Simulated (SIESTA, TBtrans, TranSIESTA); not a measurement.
# CN in line between two Sb chains (relaxed at zero bias, lead layers held): electron transport, part 3 of 3

Aim: the current through CN in line between two Sb chains (relaxed at zero bias, lead layers held) as the bias grows, with the potential solved under bias. The current runs along the third cell vector; the first and last atoms are layers of the leads.

SIESTA 5.4.2, TranSIESTA 5.4.2 and TBtrans 5.4.2; PBE, numerical atomic orbitals (DZP), PseudoDojo norm-conserving files converted to PSML; Green functions with half-infinite leads (the session's first sound run).

So far, transmission at the Fermi level: step 5 (T(E) at 0 V) 1.60; step 11 (bias 0.4 V) 1.63; step 12 (bias 0.7 V) 1.62; step 15 (case bias reversed, bias -0.1 V) 1.59; step 16 (case bias reversed, bias -0.2 V) 1.57.

## (17) The open system under bias, case bias reversed, bias -0.4 V

This step: PBE, numerical atomic orbitals (DZP), PseudoDojo norm-conserving files converted to PSML; open system by non-equilibrium Green functions (TranSIESTA 5.4.2).

The bias moves on to -0.4 V from the last converged density.

DEV.fdf reads:

```
SystemLabel DEV
NumberOfAtoms 12
NumberOfSpecies 3
%block ChemicalSpeciesLabel
  1 51 Sb
  2 6 C
  3 7 N
%endblock ChemicalSpeciesLabel
LatticeConstant 1.0 Ang
%block LatticeVectors
  9.000000 0.000000 0.000000
  0.000000 9.000000 0.000000
  0.000000 0.000000 29.845900
%endblock LatticeVectors
AtomicCoordinatesFormat Ang
%block AtomicCoordinatesAndAtomicSpecies
  4.500000 4.500000 1.375000 1
  4.500000 4.500000 4.125000 1
  4.500000 4.500000 6.875000 1
  4.500000 4.500000 9.496675 1
  4.500000 4.500000 12.264253 1
  4.500000 4.500000 14.324701 2
  4.500000 4.500000 15.529050 3
  4.500000 4.500000 17.646170 1
  4.500000 4.500000 20.341484 1
  4.500000 4.500000 22.970900 1
  4.500000 4.500000 25.720900 1
  4.500000 4.500000 28.470900 1
%endblock AtomicCoordinatesAndAtomicSpecies
XC.Functional GGA
XC.Authors PBE
PAO.BasisSize DZP
PAO.EnergyShift 0.01 Ry
PAO.SplitNorm 0.15
Mesh.Cutoff 300 Ry
ElectronicTemperature 300 K
Spin non-polarized
MaxSCFIterations 120
SCF.MustConverge true
SCF.DM.Tolerance 0.002
SCF.H.Tolerance 0.03 eV
TS.SCF.DM.Tolerance 0.0001
TS.SCF.H.Tolerance 3.675e-04 Ry
SCF.Mixer.Method Pulay
SCF.Mixer.Weight 0.1
SCF.Mixer.History 4
WriteMullikenPop 1
%block kgrid.MonkhorstPack
  1 0 0 0.0
  0 1 0 0.0
  0 0 6 0.0
%endblock kgrid.MonkhorstPack
%block TS.Elecs
  Left
  Right
%endblock TS.Elecs
%block TS.Elec.Left
  HS ELEC.TSHS
  DM-init bulk
  chemical-potential Left
  semi-inf-direction -A3
  electrode-position 1
  bulk true
  Eta 0.0001 eV
  Out-of-core true
  tbt.Out-of-core false
%endblock TS.Elec.Left
%block TS.Elec.Right
  HS ELEC.TSHS
  DM-init bulk
  chemical-potential Right
  semi-inf-direction +A3
  electrode-position end -1
  bulk true
  Eta 0.0001 eV
  Out-of-core true
  tbt.Out-of-core false
%endblock TS.Elec.Right
%block TS.ChemPots
  Left
  Right
%endblock TS.ChemPots
%block TS.ChemPot.Left
  mu V/2
  contour.eq
    begin
      C-Left
      T-Left
    end
%endblock TS.ChemPot.Left
%block TS.Contour.C-Left
  part circle
  from -50.0 eV + V/2 to -10 kT + V/2
  points 25
  method g-legendre
%endblock TS.Contour.C-Left
%block TS.Contour.T-Left
  part tail
  from prev to inf
  points 10
  method g-fermi
%endblock TS.Contour.T-Left
%block TS.ChemPot.Right
  mu -V/2
  contour.eq
    begin
      C-Right
      T-Right
    end
%endblock TS.ChemPot.Right
%block TS.Contour.C-Right
  part circle
  from -50.0 eV - V/2 to -10 kT - V/2
  points 25
  method g-legendre
%endblock TS.Contour.C-Right
%block TS.Contour.T-Right
  part tail
  from prev to inf
  points 10
  method g-fermi
%endblock TS.Contour.T-Right
TS.Elecs.Neglect.Principal true
TS.Contours.Eq.Pole 2.5 eV
%block TS.Contours.nEq
  neq
%endblock TS.Contours.nEq
%block TS.Contour.nEq.neq
  part line
  from -|V|/2 - 5 kT to |V|/2 + 5 kT
  delta 0.02 eV
  method mid-rule
%endblock TS.Contour.nEq.neq
SaveElectrostaticPotential true
DM.UseSaveDM true
SolutionMethod transiesta
TS.Voltage -0.4 eV
TS.SCF.dQ.Converge false
TS.Contours.nEq.Eta 0.005 eV
```

Started as:

```bash
$ OMP_NUM_THREADS=1 mpirun -n 4 siesta DEV.fdf > reverse.scf-0.4.out
```

Elapsed: 13 s, on 4 MPI ranks of Arm Neoverse V1, shared host; peak memory 1.1 GiB.

Electrostatic, mean over the points within 1.5 Å of the atoms' projections. Potential energy less that at 0 V, bias -0.4 V against z:

z (Å), potential energy less that at 0 V, bias -0.4 V (eV) and a bar from the least value:
```
        0     -0.200 #
        1     -0.193 #
        2     -0.186 ##
        3     -0.180 ##
        4     -0.176 ###
        5     -0.174 ###
        6     -0.178 ##
        7     -0.198 #
        8     -0.209 
        9     -0.116 #######
       10     -0.080 ##########
       11     -0.062 ###########
       12     -0.081 ##########
       13     -0.108 #######
       14     -0.082 #########
       15     -0.022 ##############
       16      0.005 ################
       17      0.091 ######################
       18      0.094 ######################
       19      0.088 ######################
       20      0.044 ###################
       21      0.113 ########################
       22      0.193 ##############################
       23      0.190 ##############################
       24      0.173 ############################
       25      0.171 ############################
       26      0.175 ############################
       27      0.181 #############################
       28      0.188 #############################
       29      0.195 ##############################
```

The open region is not held to a fixed charge; it ends 0.057 electron over neutrality, which can shift levels. Over a third of the bias falls in the electrode layers or within 2 Å of them; a longer scattering region was not tried.

## (18) Transmission and current under bias, case bias reversed, bias -0.4 V

This step: PBE, numerical atomic orbitals (DZP), PseudoDojo norm-conserving files converted to PSML; open system by non-equilibrium Green functions (TBtrans 5.4.2).

TBT.fdf reads:

```
TS.Voltage -0.4 eV
%block TBT.k
  1 0 0 0.0
  0 1 0 0.0
  0 0 1 0.0
%endblock TBT.k
%block TBT.Contour.line
  from -2.0125 eV to 2.0125 eV
  delta 0.025 eV
  method mid-rule
%endblock TBT.Contour.line
TBT.T.Bulk true
TBT.DOS.Gf true
TBT.T.Eig 3
TBT.Elecs.Eta 0.0001 eV
TBT.DOS.A true
TBT.Current.Orb true
%include DEV.fdf
```

Started as:

```bash
$ OMP_NUM_THREADS=1 mpirun -n 4 tbtrans TBT.fdf > reverse.tbt-0.4.out
```

Wall time 1.8 s (4 MPI ranks); peak memory 0.21 GiB.

One spin; bias -0.4 V. Transmission against energy, zero at the mean Fermi level:

energy (eV), transmission and a bar:
```
   -2.000       0.11 #
   -1.800       0.11 #
   -1.600       0.11 #
   -1.400       0.66 ############
   -1.200       0.54 #########
   -1.000       0.72 #############
   -0.800       1.04 ###################
   -0.600       1.37 ##########################
   -0.400       1.56 #############################
   -0.250       1.59 ##############################
   -0.200       1.59 ##############################
    0.000       1.53 #############################
    0.200       1.41 ##########################
    0.400       1.26 #######################
    0.600       1.11 #####################
    0.800       0.99 ##################
    1.000       0.92 #################
    1.200       0.89 ################
    1.400       0.90 ################
    1.600       0.94 #################
    1.800       0.06 
    2.000       0.06
```

The current is -47.1 μA for both spins, so I/V is 1.52 G0. TBtrans prints one spin, half of that.

## (19) Comparing the runs

The runs compared:

| bias (V) | current (A, both spins) |
| --- | --- |
| -0.4 | -4.71e-5 |
| -0.2 | -2.43e-5 |
| -0.1 | -1.23e-5 |
| 0.1 | 1.25e-5 |
| 0.2 | 2.50e-5 |
| 0.4 | 4.98e-5 |
| 0.7 | 8.40e-5 |

The runs together. Table of transmission by energy, zero at the mean Fermi level:

| energy (eV) | -0.4 | -0.2 | -0.1 | 0.2 | 0.4 | 0.7 |
| --- | --- | --- | --- | --- | --- | --- |
| -2.000 | 0.113 | 0.113 | 0.113 | 0.113 | 0.112 | 0.111 |
| -1.800 | 0.114 | 0.114 | 0.114 | 0.113 | 0.113 | 0.112 |
| -1.600 | 0.114 | 0.114 | 0.114 | 0.113 | 0.112 | 0.111 |
| -1.550 | 0.113 | 0.113 | 0.881 | 0.113 | 0.112 | 0.111 |
| -1.500 | 0.113 | 0.930 | 0.543 | 0.654 | 0.111 | 0.110 |
| -1.400 | 0.656 | 0.487 | 0.462 | 0.501 | 1.06 | 0.109 |
| -1.200 | 0.539 | 0.524 | 0.522 | 0.536 | 0.570 | 0.720 |
| -1.000 | 0.722 | 0.713 | 0.711 | 0.711 | 0.719 | 0.747 |
| -0.800 | 1.04 | 1.03 | 1.02 | 1.00 | 0.987 | 0.967 |
| -0.600 | 1.37 | 1.37 | 1.37 | 1.34 | 1.30 | 1.24 |
| -0.400 | 1.56 | 1.59 | 1.60 | 1.59 | 1.56 | 1.47 |
| -0.250 | 1.59 | 1.64 | 1.66 | 1.68 | 1.66 | 1.59 |
| -0.225 | 1.59 | 1.65 | 1.66 | 1.68 | 1.67 | 1.60 |
| -0.200 | 1.59 | 1.64 | 1.66 | 1.68 | 1.67 | 1.61 |
| 0.000 | 1.53 | 1.57 | 1.59 | 1.62 | 1.63 | 1.62 |
| 0.200 | 1.41 | 1.43 | 1.44 | 1.46 | 1.47 | 1.49 |
| 0.400 | 1.26 | 1.26 | 1.25 | 1.26 | 1.26 | 1.28 |
| 0.600 | 1.11 | 1.09 | 1.09 | 1.07 | 1.07 | 1.08 |
| 0.800 | 0.991 | 0.967 | 0.958 | 0.940 | 0.936 | 0.943 |
| 1.000 | 0.915 | 0.888 | 0.878 | 0.859 | 0.856 | 0.868 |
| 1.200 | 0.886 | 0.856 | 0.846 | 0.831 | 0.835 | 0.865 |
| 1.400 | 0.901 | 0.869 | 0.860 | 0.858 | 0.881 | 0.973 |
| 1.600 | 0.940 | 0.920 | 0.918 | 0.956 | 1.04 | 1.52 |
| 1.800 | 0.0593 | 0.913 | 0.976 | 1.18 | 0.0641 | 0.0595 |
| 1.850 | 0.0580 | 0.794 | 0.954 | 1.25 | 0.0595 | 0.0596 |
| 2.000 | 0.0586 | 0.0590 | 0.0593 | 0.0595 | 0.0597 | 0.0603 |

## (20) Current against voltage, case bias reversed

This step: PBE, numerical atomic orbitals (DZP), PseudoDojo norm-conserving files converted to PSML; open system by non-equilibrium Green functions (SIESTA post-processed).

Current through one cell, both spins against bias:

| bias (V) | self-consistent (μA) | from the zero-bias transmission (μA) |
| --- | --- | --- |
| 0.000 | 0 | 0 |
| -0.100 | -12.3 | -12.4 |
| -0.200 | -24.3 | -24.7 |
| -0.400 | -47.1 | -49.1 |

## (21) Summary of results

| Property | Result |
| --- | --- |
| conductance, first run | 1.60 G₀ |
| largest force component left on a free atom in the relaxation shown, at its settings | 0.0372 eV/Å |
| current at 0.7 V, first run | 84.0 μA |
| current at -0.4 V, bias reversed | -47.1 μA |

What this shows: The junction conducts 1.60 G0 at zero bias and carries 84.0 μA at 0.7 V. At ±0.4 V the two polarities differ by a factor of 1.06. The junction passes 53 % of what the lead's channels allow. At 0.7 V the self-consistent current is 1.00 times what the zero-bias transmission gives. The leads are evenly spaced chains of single atoms, an idealisation: real ones can dimerise or buckle, and some carry moments. Of the session's 31 records, 13 are not shown: repeated electrode runs and relaxations, cycles of the same form as earlier ones, some side tests of settings, or summaries that rest on unsound runs.

[Logs are printed without paths, hosts, clocks, repeated set-up lines and the standing remarks that a program may print on its own settings, such as how far it seeks lower states.]

[Hosts, paths, dates, database ids (printed as entryN), source tags and the programs' standing remarks are cut or masked in the printed files.]
